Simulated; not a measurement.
# 1T-ZnBr2 bilayer (AA) in a perpendicular field

What dipole does a perpendicular field induce in the 1T-ZnBr2 bilayer (AA), and does the gap follow? A positive field points along +c.

Program: an electronic-structure code. Level of theory: plane-wave DFT, PBE-D3(BJ), built-in PAW, in the first sound run; inputs show where later runs differ. Results are calculated unless marked as measured.

Report form: the programs' logs are mostly left out.

## 1. The starting structure

The cell holds 6 atoms: 4 Br and 2 Zn. Its edges and angles: a = 3.315 Å, b = 3.315 Å, c = 48.753 Å, α = 90.0°, β = 90.0°, γ = 120.0°. Regions: layer 1: 1T-ZnBr2, 3 atoms (2 Br and 1 Zn); layer 2: 1T-ZnBr2, 3 atoms (2 Br and 1 Zn). Vacuum lies along c.

## 2. Relaxation

The starting cell is a guess, so the in-plane lattice and the atoms are relaxed first, with the slab cut off from its images along the normal.

The input, input.yaml:

```yaml
crystal:
  lattice:
    - [3.314594, 0.0, 0.0]
    - [-1.657297, 2.8705226072, 0.0]
    - [0.0, 0.0, 48.753265544]
  atoms:
    - { symbol: Br, position: [0.6666666667, 0.3333333333, 0.4092033585] }
    - { symbol: Zn, position: [0.0, 0.0, 0.438192522] }
    - { symbol: Br, position: [0.3333333333, 0.6666666667, 0.4671816855] }
    - { symbol: Br, position: [0.6666666667, 0.3333333333, 0.5328183145] }
    - { symbol: Zn, position: [0.0, 0.0, 0.561807478] }
    - { symbol: Br, position: [0.3333333333, 0.6666666667, 0.5907966415] }
  periodic: [true, true, false]
kpoints:
  mp_grid: { grid: [12, 12, 1] }
hamiltonian:
  xc: pbe
  dispersion: d3bj
scf:
  occupations: { method: fermi_dirac, width: 0.05 }
  convergence: { dr2_threshold: 1.0e-09 }
relax:
  f_tol: 0.004
  max_steps: 90
  cell: {}
output:
  write_potential: true
  write_density: true
  volumetric_format: npy
```

The run is started by

```console
> dft run input.yaml --threads 4 --pin off --max-ram 12288MiB --backend cpu --events-out ev --progress --plain --runs-dir out
```

The job ended after 45 s (4 threads of AMD EPYC 9R14 (Zen 4), shared host; peak memory 1.2 GiB).

Relaxation path:

```
step  energy less that of the first step (eV)  largest force component (eV/Å)  volume (Å³)
   1                                   0.0000                          2.7508       463.87
   2                                  -2.0623                          0.6366       510.14
   3                                  -2.5632                          0.4211       558.02
   4                                  -2.6560                          0.0761       586.31
   5                                  -2.6696                          0.0203       589.13
   6                                  -2.6705                          0.0040       588.42
   7                                  -2.6706                          0.0045       588.17
   8                                  -2.6706                          0.0005       588.19
  9*                                  -2.6930                          0.0042       588.19
  10                                  -2.6937                          0.0009       591.26
  11                                  -2.6937                          0.0005       592.01
 12*                                  -2.6939                          0.0005       592.01
```

Relaxation steps marked * repeat the geometry before them on a plane-wave basis chosen anew for their cell, so energy and pressure can jump there.

The run keeps the 12 symmetry operations that it works with, so distortions that break them were not tested.

```
cell as run  before  after   change
      a (Å)   3.315  3.745  +13.0 %
      b (Å)   3.315  3.745  +13.0 %
```

The atoms that moved most (Å, along periodic axes as changes of fractional coordinates times the final cell, across vacuum about the mean position):

```
atom     dx     dy      dz  length
 Br6  0.000  0.000   0.185   0.185
 Br1  0.000  0.000  -0.185   0.185
 Zn2  0.000  0.000  -0.106   0.106
 Zn5  0.000  0.000   0.106   0.106
 Br4  0.000  0.000   0.032   0.032
 Br3  0.000  0.000  -0.032   0.032
```

Final coordinates:

```xyz
6
Lattice="3.7445 0.0000 0.0000 -1.8723 3.2429 0.0000 0.0000 0.0000 48.7533" Properties=species:S:1:pos:R:3
Br    1.8723    1.0810   19.7655
Zn    0.0000    0.0000   21.2576
Br    0.0000    2.1619   22.7448
Br    1.8723    1.0810   26.0084
Zn    0.0000    0.0000   27.4957
Br    0.0000    2.1619   28.9878
```

Numbers from this step:

```
gap on the k-mesh : 3.399 eV
```

The lattice constant a goes from 3.315 to 3.745 Å.

## 3. Single point, field 0, start network

A sawtooth potential applies the field, turning back in the middle of the vacuum. With the dipole correction the typed value is the field outside the slab. The induced dipole is small, so the SCF threshold is tight.

The cell differs from the one that the last finished run ended in (c 48.753 → 27.222 Å).

The input, input.yaml:

```yaml
crystal:
  lattice:
    - [3.7445244727, 0.0, 0.0]
    - [-1.8722622363, 3.2428533184, 0.0]
    - [0.0, 0.0, 27.2222969501]
  atoms:
    - { symbol: Br, position: [0.6666666667, 0.3333333333, 0.3306113373] }
    - { symbol: Zn, position: [0.0, 0.0, 0.3854233633] }
    - { symbol: Br, position: [0.3333333333, 0.6666666667, 0.4400561403] }
    - { symbol: Br, position: [0.6666666667, 0.3333333333, 0.5599438597] }
    - { symbol: Zn, position: [0.0, 0.0, 0.6145766367] }
    - { symbol: Br, position: [0.3333333333, 0.6666666667, 0.6693886627] }
kpoints:
  mp_grid: { grid: [18, 18, 1] }
  band_path:
    path: [[0, 0, 0], [0.5, 0, 0], [0.33333333, 0.33333333, 0], [0, 0, 0]]
    npoints: 16
hamiltonian:
  xc: pbe
  dispersion: d3bj
scf:
  occupations: { method: fermi_dirac, width: 0.05 }
  convergence: { dr2_threshold: 1.0e-10 }
efield:
  axis: 3
  dipole_correction: true
  ramp_position: 0.97
  ramp_width: 0.06
  amplitude: 0
output:
  dos: { projected: true, e_range: [-6, 5] }
  bader: true
  write_potential: true
  write_density: true
  volumetric_format: npy
  elf: true
```

Wall time 19 s (4 threads); peak memory 0.91 GiB.

This step gave:

| Item | Value |
| --- | --- |
| gap on the k-mesh | 3.395 eV |
| dipole along the normal | -7.81e-8 e·Å |
| gap along the path | 3.395 eV |
| smallest direct gap along the path | 3.423 eV |
| ionisation energy, upper face | 6.967 eV |
| electron affinity, upper face | 3.572 eV |
| gap, the smaller of path and mesh | 3.395 eV |

Running mean over a fixed 2.7 Å (it still follows the layers) of the planar mean; the ramp of the sawtooth is left out. Electron's electrostatic potential energy less the Fermi level against z:

```
z (Å)  electron's electrostatic potential energy less the Fermi level (eV)
    4                                                                 5.23
    5                                                                 5.23
    6                                                                 5.20
    7                                                                 4.53
    8                                                               -0.142
    9                                                                -3.83
   10                                                                -5.92
   11                                                                -5.95
   12                                                                -3.81
   13                                                               -0.392
   14                                                                0.447
   15                                                                -2.99
   16                                                                -6.01
   17                                                                -5.73
   18                                                                -4.68
   19                                                                -1.12
   20                                                                 3.85
   21                                                                 5.17
   22                                                                 5.22
   23                                                                 5.23
   24                                                                 5.23
```

The density of states has structure finer than the step of the table below, so its rows give means over 0.25 eV, whole bins alone (the curve runs from -6 to 3.65 eV). Peaks (eV: height): -5.860: 19.0, -5.500: 14.1, -3.660: 9.81, -2.440: 16.3, -2.140: 30.1, -1.950: 12.2, 2.350: 9.99.

Table of density of states by energy, zero at the Fermi level of the run, which the smearing sets inside the gap; means over each step:

energy (eV), density of states (states/eV a cell) and a bar:
```
    -5.75        8.1 ####################
    -5.50        4.3 ##########
    -5.25        1.9 #####
    -5.00        2.6 ######
    -4.75        3.9 #########
    -4.50        3.3 ########
    -4.25        2.9 #######
    -4.00        3.8 #########
    -3.75        5.9 ##############
    -3.50        6.2 ###############
    -3.25        7.0 #################
    -3.00        4.4 ###########
    -2.75        4.9 ############
    -2.50        8.7 #####################
    -2.25       12.2 ##############################
    -2.00       11.2 ###########################
    -1.75        2.8 #######
    -1.50        0.0 
    -1.25        0.0 
    -1.00        0.0 
    -0.75        0.0 
    -0.50        0.0 
    -0.25        0.0 
     0.00        0.0 
     0.25        0.0 
     0.50        0.0 
     0.75        0.0 
     1.00        0.0 
     1.25        0.0 
     1.50        0.0 
     1.75        1.1 ###
     2.00        2.3 ######
     2.25        4.2 ##########
     2.50        5.5 ##############
     2.75        3.2 ########
     3.00        0.0
```

Projected DOS per atom over height of the atomic layer and energy from the Fermi level. Layers: Br Zn Br Br Zn Br from below.

Ten even steps from '0' (0.00 states/eV) to '9' (2.98 states/eV), each cell a mean:
```
000000
000000
141141
020020
000000
000000
000000
000000
000000
000000
000000
000000
404404
909909
403304
404404
505505
202202
202202
202202
212212
233332
```
Columns: height of the atomic layer (Å) from 9 to 18.2 (not evenly spaced); rows upwards: energy from the Fermi level (eV) from -5.96 to 3.58.

The electronic bands at the labelled points (eV, zero at the Fermi level of the run, which the smearing sets inside the gap):

```
  point  band 23  band 24  band 25  band 26  band 27  band 28  band 29  band 30
      Γ    -1.81    -1.81    -1.77    -1.77     1.65     2.23     3.79     3.82
halfway    -2.56    -2.12    -1.88    -1.80     2.46     2.69     4.45     4.75
      M    -2.29    -2.22    -2.04    -1.93     1.67     1.79     4.53     4.57
halfway    -2.48    -2.40    -2.24    -2.12     2.20     2.27     5.22     5.53
      K    -2.56    -2.56    -2.23    -2.23     2.35     2.68     5.60     5.60
halfway    -2.44    -2.36    -2.19    -1.96     2.71     2.76     5.20     5.22
      Γ    -1.81    -1.81    -1.77    -1.77     1.65     2.23     3.79     3.82
```

Electrostatic potential energy in the ca plane at fractional y = 0.000, with atoms of Zn within 0.2 Å of it. With pseudopotentials it is smooth inside the atoms' cores, unlike the true potential.

Ten even steps from '0' (-34 eV) to '9' (5 eV), each cell a mean:
```
99999999999999999999984000279999999999840002
99999999999999999999986312689999999999873125
99999999999999999999988777889999999999887778
99999999999999999998888888888899999988888888
99999999999999999998888999888889999988889999
99999999999999999998888999888899999988889999
99999999999999999999888888888999999998888888
99999999999999999999987545789999999999885457
99999999999999999999985100489999999999851003
99999999999999999999973000279999999999830001
```
Columns run along c (16.0 Å, from fractional 0.06 to 0.65 of the cell; values clipped at the 3rd and 97th percentile), rows up along a (3.7 Å). Atoms in or near the plane, at fractional coordinates: Zn at (0.39, 0.00), Zn at (0.61, 0.00).

Valence density in the ca plane at fractional y = 0.000, with atoms of Zn within 0.2 Å of it. It is the smooth field of the valence electrons, not physical close to the nuclei.

Values in e/Å³, 6 rows by 16 columns, each cell a mean:
```
 0  0  0  0  0  0  0  0  5  3  0  0  0  0  2  6
 0  0  0  0  0  0  0  0  0  0  0  0  0  0  0  0
 0  0  0  0  0  0  0  0  0  0  0  0  0  0  0  0
 0  0  0  0  0  0  0  0  0  0  0  0  0  0  0  0
 0  0  0  0  0  0  0  0  1  0  0  0  0  0  0  1
 0  0  0  0  0  0  0  0  9  6  0  0  0  0  4 12
```
Columns run along c (16.0 Å, from fractional 0.06 to 0.65 of the cell), rows up along a (3.7 Å). Atoms in or near the plane, at fractional coordinates: Zn at (0.39, 0.00), Zn at (0.61, 0.00).

ELF in the ca plane at fractional y = 0.000, with atoms of Zn within 0.2 Å of it. It is the smooth field of the valence electrons, not physical close to the nuclei.

Ten even steps from '0' (0.00) to '9' (0.80), each cell a mean:
```
00000000000000000000111000111000000001110001
00000000000000000012221111122210000122211111
00000000000000001356653111256652001466531112
00000000000000013689986212589984003799862125
00000000000000024799997312699995004899973126
00000000000000014689996312689985003899973125
00000000000000012468874211468863002678742113
00000000000000000124432111234431000234321111
00000000000000000001111100111100000001111001
00000000000000000000011000111000000000110001
```
Columns run along c (16.0 Å, from fractional 0.06 to 0.65 of the cell), rows up along a (3.7 Å). Atoms in or near the plane, at fractional coordinates: Zn at (0.39, 0.00), Zn at (0.61, 0.00).

The gap is 3.39 eV, with the valence edge 6.97 eV and the conduction edge 3.57 eV under the upper vacuum level.

## 4. Atoms held, field 0.05 V/Å

Edit input.yaml of step 3 so:

```diff
@@ -28,6 +28,4 @@
   ramp_width: 0.06
-  amplitude: 0
+  amplitude: 0.05
 output:
-  dos: { projected: true, e_range: [-6, 5] }
-  bader: true
   write_potential: true
@@ -35,2 +33 @@
   volumetric_format: npy
-  elf: true
```

Elapsed: 12 s, on 4 threads; peak memory 0.88 GiB.

The dipole is 0.0308 e·Å, and the gap 3.369 eV.

## 5. Atoms held, field -0.05 V/Å

Edit input.yaml of step 4 so:

```diff
@@ -28,3 +28,3 @@
   ramp_width: 0.06
-  amplitude: 0.05
+  amplitude: -0.05
 output:
```

Wall time 12 s (4 threads); peak memory 0.88 GiB.

The dipole is -0.0308 e·Å, and the gap 3.369 eV.

## 6. Atoms held, field 0.1 V/Å

Edit input.yaml of step 5 so:

```diff
@@ -26,5 +26,5 @@
   dipole_correction: true
-  ramp_position: 0.97
-  ramp_width: 0.06
-  amplitude: -0.05
+  ramp_position: 0.9596
+  ramp_width: 0.0808
+  amplitude: 0.1
 output:
```

Run time: 12 s. Hardware: 4 threads; peak memory 0.87 GiB.

The dipole is 0.0617 e·Å, and the gap 3.307 eV.

## 7. Single point, field 0.2 V/Å

Edit input.yaml of step 6 so:

```diff
@@ -28,3 +28,3 @@
   ramp_width: 0.0808
-  amplitude: 0.1
+  amplitude: 0.2
 output:
```

It took 12 s on 4 threads; peak memory 0.87 GiB.

The dipole is 0.123 e·Å, and the gap 3.148 eV.

## 8. Single point, field 0.3 V/Å

Edit input.yaml of step 7 so:

```diff
@@ -26,6 +26,8 @@
   dipole_correction: true
-  ramp_position: 0.9596
-  ramp_width: 0.0808
-  amplitude: 0.2
+  ramp_position: 0.957
+  ramp_width: 0.0861
+  amplitude: 0.3
 output:
+  dos: { projected: true, e_range: [-6, 5] }
+  bader: true
   write_potential: true
@@ -33 +35,2 @@
   volumetric_format: npy
+  elf: true
```

Run time: 20 s. Hardware: 4 threads; peak memory 0.88 GiB; 78 s of CPU time.

The dipole is 0.185 e·Å, and the gap 2.980 eV.

## 9. Response, atoms held

This step: plane-wave DFT, PBE-D3(BJ), built-in PAW; response to a field along the normal, atoms held.

The dipoles give the slope, and the difference of two potentials shows where the field is screened.

This step gave:

```
equivalent conductor thickness p/(ε₀AE) : 9.189 Å
distance between the outer atoms        : 9.222 Å
```

Dipole of the cell against applied field:

```
applied field (V/Å)  dipole of the cell (e·Å)
             -0.050                   -0.0308
              0.000                         0
              0.050                    0.0308
              0.100                    0.0617
              0.200                     0.123
              0.300                     0.185
```

Local field over the applied field, running mean. From the potentials at -0.05 and 0.05 V/Å; running mean over 2.5 Å. Table of local field over applied field by z:

z (Å), local field over applied field and a bar from the least value:
```
        5      0.998 ##############################
        6      0.975 #############################
        7      0.831 ########################
        8      0.508 #############
        9      0.221 ###
       10      0.152 
       11      0.153 
       12      0.218 ##
       13      0.413 #########
       14      0.441 ##########
       15      0.256 ####
       16      0.157 
       17      0.148 
       18      0.189 #
       19      0.431 ##########
       20      0.769 ######################
       21      0.960 #############################
       22      0.996 ##############################
       23      1.000 ##############################
```

The induced electron density oscillates, so the rows of the table below give means over windows of 2.98 Å about each position, cut where the curve ends. Its maxima inside the range that stand out by 2 % of the span (Å: e/Å³ per V/Å): 8.1: 0.00361, 11.1: 0.00148, 14.3: 0.00307, 17.3: 0.00150. Its minima: 9.9: -0.00150, 12.9: -0.00307, 16.2: -0.00148, 19.1: -0.00361.

Electrons, planar mean, per unit field. Induced electron density against z; means over each step:

z (Å), induced electron density (e/Å³ per V/Å) and a bar from the least value:
```
     5.60    0.00018 ################
     8.58    0.00132 ##############################
    11.56   -0.00060 #######
    14.54    0.00073 #######################
    17.52   -0.00047 ########
    20.50   -0.00116
```

The smaller of the gaps on the path and on the k-mesh, counted as 0 under 0.03 eV; in a wide-gap layer a fall can come from a state in the tilted vacuum. Gap against applied field:

```
applied field (V/Å)  gap (eV)
             -0.050      3.37
              0.000      3.39
              0.050      3.37
              0.100      3.31
              0.200      3.15
              0.300      2.98
```

By hand: between -0.05 and 0.05 V/Å the dipole changes by 0.06166 e·Å, a slope of 0.6166 e·Å²/V. A perfect conductor of thickness t has p = ε₀AEt, so t = 180.95 × 0.6166 / 12.143 = 9.19 Å (e/ε₀ = 180.95 V·Å, A in Å²).

The induced dipole is that of a conductor 9.19 Å thick.

## 10. Relaxing in the field, field 0.1 V/Å

This step: plane-wave DFT, PBE-D3(BJ), built-in PAW.

Now the atoms may follow the field. A weak field makes forces of meV/Å to tens of meV/Å, so the force tolerance is set well below the usual one.

input.yaml, the sections that differ from step 8:

```yaml
kpoints:
  mp_grid: { grid: [12, 12, 1] }
efield:
  axis: 3
  dipole_correction: true
  ramp_position: 0.9596
  ramp_width: 0.0808
  amplitude: 0.1
relax:
  f_tol: 0.001
  max_steps: 60
output:
  write_potential: true
  write_density: true
  volumetric_format: npy
# crystal, hamiltonian, scf: as in step 8
```

It took 11 s on 4 threads; peak memory 0.69 GiB.

Hardly anything moved in the relaxation; the energy changed by under 0.2 meV an atom.

Numbers from this step:

- gap on the k-mesh: 3.339 eV
- dipole along the normal: 0.06594 e·Å

The relaxation took 4 steps and lowered the energy by 2.2e-4 eV; the largest force on the free atoms ends at 3.3e-4 eV/Å.

The dipole is 0.0659 e·Å, and the gap on the mesh 3.339 eV.

## 11. Field on, atoms free, field -0.1 V/Å

The opposite sign, again from the field-free geometry; the difference of the two cancels what relaxes without a field.

Edit input.yaml of step 10 so:

```diff
@@ -25,3 +25,3 @@
   ramp_width: 0.0808
-  amplitude: 0.1
+  amplitude: -0.1
 relax:
```

Elapsed: 12 s, on 4 threads; peak memory 0.7 GiB; 43 s of CPU time.

Hardly anything moved in the relaxation; the energy changed by under 0.2 meV an atom.

Numbers from this step:

* dipole along the normal: -0.06594 e·Å

The relaxation took 4 steps and lowered the energy by 2.2e-4 eV; the largest force on the free atoms ends at 3.3e-4 eV/Å.

The dipole is -0.0659 e·Å, and the gap on the mesh 3.339 eV.

[end of part 1 of 2]

[Logs are printed without paths, hosts, clocks, repeated set-up lines and the standing remarks that a program may print on its own settings, such as how far it seeks lower states.]

[Hosts, paths, dates, database ids (printed as entryN), source tags and the programs' standing remarks are cut or masked in the printed files.]

[Maps of the electrostatic potential energy from the program leave out the sawtooth potential of an applied field or a dipole correction, so their vacuum need not be flat; planar profiles and work functions include it.]

[The density of states shown here was stored with 400 of the rows of the run's finer table, so its peaks can read low, often by over a quarter, or be missed, and its means over a window can be off by a tenth or more.]
